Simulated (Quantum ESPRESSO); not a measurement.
**W (Tungsten): phonons and their coupling to the electrons**

Wanted: the coupling constant λ of W (Tungsten) at ambient pressure.

Method: DFT PBEsol, scalar-relativistic, plane waves, PseudoDojo norm-conserving pseudopotentials, in Quantum ESPRESSO 7.5.

## (1) Starting point

The structure is cubic, space group Im-3m (No. 229). The conventional cell has a = 3.165 Å, b = 3.165 Å, c = 3.165 Å, α = 90.00°, β = 90.00°, γ = 90.00°. Nearest to W lie 8 W at 2.74 Å.

Coordinates:

```cif
data_structure
_symmetry_space_group_name_H-M 'P 1'
_symmetry_Int_Tables_number 1
_cell_length_a 2.7407
_cell_length_b 2.7407
_cell_length_c 2.7407
_cell_angle_alpha 109.471
_cell_angle_beta 109.471
_cell_angle_gamma 109.471
_cell_volume 15.85
loop_
_atom_site_label
_atom_site_type_symbol
_atom_site_fract_x
_atom_site_fract_y
_atom_site_fract_z
_atom_site_occupancy
W1 W 0.00000 0.00000 0.00000 1
```

## (2) A first look

A cheap run with smearing and empty bands tells whether the crystal has a gap, which decides between fixed occupations and smearing later on.

File probe.in:

```
 &control
    calculation='scf',
    prefix='x',
    outdir='./tmp',
    pseudo_dir='./pseudo',
    tprnfor=.true.,
    tstress=.true.,
    verbosity='high',
 /
 &system
    ibrav=0,
    nat=1,
    ntyp=1,
    ecutwfc=74.0,
    occupations='smearing',
    smearing='gaussian',
    degauss=0.01,
 /
 &electrons
    conv_thr=1.0d-07,
    mixing_beta=0.7,
    electron_maxstep=100,
 /
ATOMIC_SPECIES
 W     183.8400  W.upf
CELL_PARAMETERS angstrom
    -1.582345000    1.582345000    1.582345000
     1.582345000   -1.582345000    1.582345000
     1.582345000    1.582345000   -1.582345000
ATOMIC_POSITIONS crystal
 W      0.000000000   0.000000000   0.000000000
K_POINTS automatic
 8 8 8 0 0 0
```

Launch:

```
OMP_NUM_THREADS=1 mpirun -n 4 pw.x -nk 4 -in probe.in > probe.out
```

Log:

```text
[banners, grids, parts of the stress and lines that vanish by symmetry left out]
Program PWSCF v.7.5
     Message from routine setup:
     using ibrav=0 with symmetry is DISCOURAGED, use correct ibrav instead
[...]
kinetic-energy cutoff     =      74.0000  Ry
     charge density cutoff     =     296.0000  Ry
     scf convergence threshold =      1.0E-07
[...]
Exchange-correlation= PBESOL
                           (   1   4  10   8   0   0   0)
[...]
48 Sym. Ops., with inversion, found
[...]
(     0          1          0      )
                  (     0          0          1      )
[...]
(  0.0000000  1.0000000 -0.0000000 )
                  ( -0.0000000 -0.0000000  1.0000000 )
[...]
(     1          0          0      )
                  (    -1         -1         -1      )
[...]
(  1.0000000 -0.0000000  0.0000000 )
                  ( -0.0000000 -1.0000000 -0.0000000 )
[...]
(    -1          0          0      )
                  (     0          0         -1      )
[...]
( -1.0000000 -0.0000000  0.0000000 )
                  (  0.0000000  1.0000000 -0.0000000 )
[...]
number of k points=    29  Gaussian smearing, width (Ry)=  0.0100
[...]
End of self-consistent calculation
[...]
the Fermi energy is    22.1536 ev
!    total energy              =    -151.66270177 Ry
[...]
convergence has been achieved in   5 iterations
[...]
atom    1 type  1   force =     0.00000000    0.00000000    0.00000000
[...]
Total force =     0.000000     Total SCF correction =     0.000000
[...]
total   stress  (Ry/bohr**3)                   (kbar)     P=      -23.80
[...]
XML data file, charge density, pseudopotentials, collected wavefunctions

   JOB DONE.
```

It took 1.6 s on 4 MPI ranks of Arm Neoverse V2, shared host.

Numbers from this step:

* volume per atom: 15.85 Å³
* pressure: -2.38 GPa
* gap on the k-mesh: 0 eV

No gap opens on this mesh, so smearing is kept; the start stands at -2.4 GPa.

## (3) Relaxation

The relaxation runs at a cutoff a fifth above that of the response, since stress converges more slowly with the basis than frequencies do. Forces and stress are brought to rest with tight thresholds.

File relax.in:

```
 &control
    calculation='vc-relax',
    prefix='x',
    outdir='./tmp',
    pseudo_dir='./pseudo',
    tprnfor=.true.,
    tstress=.true.,
    forc_conv_thr=2.0d-05,
    etot_conv_thr=1.0d-07,
    nstep=40,
 /
 &system
    ibrav=0,
    nat=1,
    ntyp=1,
    ecutwfc=89,
    occupations='smearing',
    smearing='mv',
    degauss=0.02,
 /
 &electrons
    conv_thr=1.0d-11,
    mixing_beta=0.7,
    electron_maxstep=100,
 /
 &ions
 /
 &cell
    press_conv_thr=0.2,
 /
ATOMIC_SPECIES
 W     183.8400  W.upf
CELL_PARAMETERS angstrom
    -1.582345000    1.582345000    1.582345000
     1.582345000   -1.582345000    1.582345000
     1.582345000    1.582345000   -1.582345000
ATOMIC_POSITIONS crystal
 W      0.000000000   0.000000000   0.000000000
K_POINTS automatic
 16 16 16 0 0 0
```

Launch:

```
OMP_NUM_THREADS=1 mpirun -n 4 pw.x -nk 4 -in relax.in > relax.out
```

Log:

```text
[banners, grids, parts of the stress and lines that vanish by symmetry left out]
[banner, memory and clock lines left out]
Program PWSCF v.7.5

[...]
kinetic-energy cutoff     =      89.0000  Ry
     charge density cutoff     =     356.0000  Ry
     scf convergence threshold =      1.0E-11
[...]
energy convergence thresh.=      1.0E-07
     force convergence thresh. =      2.0E-05
     press convergence thresh. =      2.0E-01
     Exchange-correlation= PBESOL
                           (   1   4  10   8   0   0   0)
[...]
48 Sym. Ops., with inversion, found
[...]
number of k points=   145  Marzari-Vanderbilt smearing, width (Ry)=  0.0200
[...]
c_bands:  1 eigenvalues not converged
[...]
End of self-consistent calculation
[...]
the Fermi energy is    22.3988 ev
!    total energy              =    -151.66319475 Ry
[...]
convergence has been achieved in   9 iterations
[...]
atom    1 type  1   force =     0.00000000    0.00000000    0.00000000
     Total force =     0.000000     Total SCF correction =     0.000000
[...]
total   stress  (Ry/bohr**3)                   (kbar)     P=      -31.45
[...]
number of bfgs steps    =   0
[...]
CELL_PARAMETERS (angstrom)
[...]
ATOMIC_POSITIONS (crystal)
W                0.0000000000        0.0000000000        0.0000000000
[...]
New effective cutoffs (rho, wfc):  359.26   89.95
[...]
End of self-consistent calculation
[...]
the Fermi energy is    22.8131 ev
!    total energy              =    -151.66326380 Ry
[...]
convergence has been achieved in   6 iterations
[...]
atom    1 type  1   force =     0.00000000    0.00000000    0.00000000
     Total force =     0.000000     Total SCF correction =     0.000000
[...]
total   stress  (Ry/bohr**3)                   (kbar)     P=       20.27
[...]
number of bfgs steps    =   1
[...]
CELL_PARAMETERS (angstrom)
[...]
ATOMIC_POSITIONS (crystal)
W                0.0000000000        0.0000000000        0.0000000000
[...]
New effective cutoffs (rho, wfc):  357.76   89.58
[...]
End of self-consistent calculation
[...]
the Fermi energy is    22.6510 ev
!    total energy              =    -151.66330845 Ry
[...]
convergence has been achieved in   7 iterations
[...]
atom    1 type  1   force =     0.00000000    0.00000000    0.00000000
     Total force =     0.000000     Total SCF correction =     0.000000
[...]
total   stress  (Ry/bohr**3)                   (kbar)     P=       -0.33
[...]
number of bfgs steps    =   2
[...]
small trust_radius: resetting bfgs history
[...]
CELL_PARAMETERS (angstrom)
[...]
ATOMIC_POSITIONS (crystal)
W                0.0000000000        0.0000000000        0.0000000000
[...]
New effective cutoffs (rho, wfc):  357.80   89.59
[...]
End of self-consistent calculation
[...]
the Fermi energy is    22.6547 ev
!    total energy              =    -151.66330846 Ry
[...]
convergence has been achieved in   4 iterations
[...]
atom    1 type  1   force =     0.00000000    0.00000000    0.00000000
     Total force =     0.000000     Total SCF correction =     0.000000
[...]
total   stress  (Ry/bohr**3)                   (kbar)     P=        0.15
[...]
bfgs converged in   4 scf cycles and   3 bfgs steps
[...]
End of BFGS Geometry Optimization
     Final enthalpy           =    -151.6633084604 Ry
     File ./tmp/x.bfgs deleted, as requested
[...]
CELL_PARAMETERS (angstrom)
[...]
ATOMIC_POSITIONS (crystal)
W                0.0000000000        0.0000000000        0.0000000000
[...]
Final scf calculation at the relaxed structure.
[...]
kinetic-energy cutoff     =      89.0000  Ry
     charge density cutoff     =     356.0000  Ry
     scf convergence threshold =      1.0E-13
[...]
press convergence thresh. =      2.0E-01
     Exchange-correlation= PBESOL
                           (   1   4  10   8   0   0   0)
[...]
48 Sym. Ops., with inversion, found
[...]
number of k points=   145  Marzari-Vanderbilt smearing, width (Ry)=  0.0200
[...]
c_bands:  1 eigenvalues not converged
     c_bands:  1 eigenvalues not converged
     c_bands:  1 eigenvalues not converged
     c_bands:  1 eigenvalues not converged
[...]
End of self-consistent calculation
[...]
the Fermi energy is    22.6547 ev
!    total energy              =    -151.66330781 Ry
[...]
convergence has been achieved in   9 iterations
[...]
atom    1 type  1   force =     0.00000000    0.00000000    0.00000000
     Total force =     0.000000     Total SCF correction =     0.000000
[...]
total   stress  (Ry/bohr**3)                   (kbar)     P=        0.13
[...]
XML data file, charge density, pseudopotentials, collected wavefunctions
```

Wall time 26 s (4 MPI ranks); 1.7 min of CPU time.

The steps of the relaxation:

```tsv
step	energy less that of the first step (eV)	largest force (eV/Å)	pressure (GPa)	volume (Å³)
1	0.0000	0.0000	-3.15	15.85
2	-0.0009	0.0000	2.03	15.59
3	-0.0015	0.0000	-0.03	15.69
4	-0.0015	0.0000	0.01	15.69
5	-0.0015	0.0000	0.01	15.69
```

```tsv
conventional cell, symmetrised	before	after	change
a (Å)	3.165	3.154	-0.3 %
b (Å)	3.165	3.154	-0.3 %
c (Å)	3.165	3.154	-0.3 %
volume (Å³/atom)	15.85	15.69	-1.0 %
```

Final coordinates:

```cif
data_structure
_symmetry_space_group_name_H-M 'P 1'
_symmetry_Int_Tables_number 1
_cell_length_a 2.7316
_cell_length_b 2.7316
_cell_length_c 2.7316
_cell_angle_alpha 109.471
_cell_angle_beta 109.471
_cell_angle_gamma 109.471
_cell_volume 15.69
loop_
_atom_site_label
_atom_site_type_symbol
_atom_site_fract_x
_atom_site_fract_y
_atom_site_fract_z
_atom_site_occupancy
W1 W 0.00000 0.00000 0.00000 1
```

The last row of the table of steps is pw.x's closing run on a basis chosen anew for the final cell, so its energy can jump.

This step gave:

```
volume per atom : 15.69 Å³
pressure        : 0.01300 GPa
```

The volume changes by -1.0 % from the cell with which this run began.

## (4) Ground state

The response is built on this ground state, so it is converged far tighter than an energy would need. Smearing stays on, as the first look found no gap above 0.3 eV.

File scf.in:

```
 &control
    calculation='scf',
    prefix='x',
    outdir='./tmp',
    pseudo_dir='./pseudo',
    tprnfor=.true.,
    tstress=.true.,
 /
 &system
    ibrav=0,
    nat=1,
    ntyp=1,
    ecutwfc=74.0,
    occupations='smearing',
    smearing='mv',
    degauss=0.02,
 /
 &electrons
    conv_thr=1.0d-12,
    mixing_beta=0.7,
    electron_maxstep=100,
 /
ATOMIC_SPECIES
 W     183.8400  W.upf
CELL_PARAMETERS angstrom
    -1.577105181    1.577105181    1.577105181
     1.577105181   -1.577105181    1.577105181
     1.577105181    1.577105181   -1.577105181
ATOMIC_POSITIONS crystal
 W      0.000000000   0.000000000   0.000000000
K_POINTS automatic
 16 16 16 0 0 0
```

Launch:

```
OMP_NUM_THREADS=1 mpirun -n 4 pw.x -nk 4 -in scf.in > scf.out
```

Log:

```text
[banners, grids, parts of the stress and lines that vanish by symmetry left out]
[banner, memory and clock lines left out]
Program PWSCF v.7.5

[...]
kinetic-energy cutoff     =      74.0000  Ry
     charge density cutoff     =     296.0000  Ry
     scf convergence threshold =      1.0E-12
[...]
Exchange-correlation= PBESOL
                           (   1   4  10   8   0   0   0)
[...]
48 Sym. Ops., with inversion, found
[...]
number of k points=   145  Marzari-Vanderbilt smearing, width (Ry)=  0.0200
[...]
End of self-consistent calculation
[...]
the Fermi energy is    22.6551 ev
!    total energy              =    -151.66320839 Ry
[...]
convergence has been achieved in  10 iterations
[...]
atom    1 type  1   force =     0.00000000    0.00000000    0.00000000
     Total force =     0.000000     Total SCF correction =     0.000000
[...]
total   stress  (Ry/bohr**3)                   (kbar)     P=       -0.21
[...]
XML data file, charge density, pseudopotentials, collected wavefunctions
```

Run time: 8.2 s. Hardware: 4 MPI ranks; 32 s of CPU time.

This step gave:

```yaml
pressure: -0.021 GPa
```

The cell stands at -0.021 GPa, close enough for phonons.

## (5) Levels on a dense mesh

The coupling is a sum over pairs of states at the Fermi level and needs a much denser mesh than the density does.

scf_fit.in, as its differences from scf.in of step 4:

```diff
@@ -16,5 +16,6 @@
     degauss=0.02,
+    la2F=.true.,
  /
  &electrons
-    conv_thr=1.0d-12,
+    conv_thr=1.0d-10,
     mixing_beta=0.7,
@@ -31,2 +32,2 @@
 K_POINTS automatic
- 16 16 16 0 0 0
+ 32 32 32 0 0 0
```

Launch:

```
OMP_NUM_THREADS=1 mpirun -n 4 pw.x -nk 4 -in scf_fit.in > scf_fit.out
```

Log:

```text
[banners, grids, parts of the stress and lines that vanish by symmetry left out]
[banner, memory and clock lines left out]
Program PWSCF v.7.5

[...]
kinetic-energy cutoff     =      74.0000  Ry
     charge density cutoff     =     296.0000  Ry
     scf convergence threshold =      1.0E-10
[...]
Exchange-correlation= PBESOL
                           (   1   4  10   8   0   0   0)
[...]
48 Sym. Ops., with inversion, found
[...]
number of k points=   897  Marzari-Vanderbilt smearing, width (Ry)=  0.0200
[...]
End of self-consistent calculation
[...]
the Fermi energy is    22.6595 ev
!    total energy              =    -151.66283688 Ry
[...]
convergence has been achieved in   8 iterations
[...]
atom    1 type  1   force =     0.00000000    0.00000000    0.00000000
     Total force =     0.000000     Total SCF correction =     0.000000
[...]
total   stress  (Ry/bohr**3)                   (kbar)     P=        2.06
[...]
XML data file, charge density, pseudopotentials, collected wavefunctions
```

Wall time 36 s (4 MPI ranks).

Read from the output:

```
pressure : 0.2060 GPa
```

## (6) Self-consistent run for the response

The run on the dense mesh left its levels for the electron-phonon sums; ph.x needs the ground state on the coarse mesh, so pw.x runs once more in the same folder.

scf.in is that of step 4.

Launch:

```
OMP_NUM_THREADS=1 mpirun -n 4 pw.x -nk 4 -in scf.in > scf.out
```

Log:

```text
[banners, grids, parts of the stress and lines that vanish by symmetry left out]
[banner, memory and clock lines left out]
Program PWSCF v.7.5

[...]
kinetic-energy cutoff     =      74.0000  Ry
     charge density cutoff     =     296.0000  Ry
     scf convergence threshold =      1.0E-12
[...]
Exchange-correlation= PBESOL
                           (   1   4  10   8   0   0   0)
[...]
48 Sym. Ops., with inversion, found
[...]
number of k points=   145  Marzari-Vanderbilt smearing, width (Ry)=  0.0200
[...]
End of self-consistent calculation
[...]
the Fermi energy is    22.6551 ev
!    total energy              =    -151.66320839 Ry
[...]
convergence has been achieved in  10 iterations
[...]
atom    1 type  1   force =     0.00000000    0.00000000    0.00000000
     Total force =     0.000000     Total SCF correction =     0.000000
[...]
total   stress  (Ry/bohr**3)                   (kbar)     P=       -0.21
[...]
XML data file, charge density, pseudopotentials, collected wavefunctions
```

The job ended after 7.8 s (4 MPI ranks).

Numbers from this step:

```yaml
pressure: -0.021 GPa
```

[end of part 1 of 3]

[Host names and launcher messages were left out of these logs when they were recorded.]

[Logs are printed without paths, hosts, clocks, repeated set-up lines and the standing remarks that a program may print on its own settings, such as how far it seeks lower states.]

[Hosts, paths, dates, database ids (printed as entryN), source tags and the programs' standing remarks are cut or masked in the printed files.]
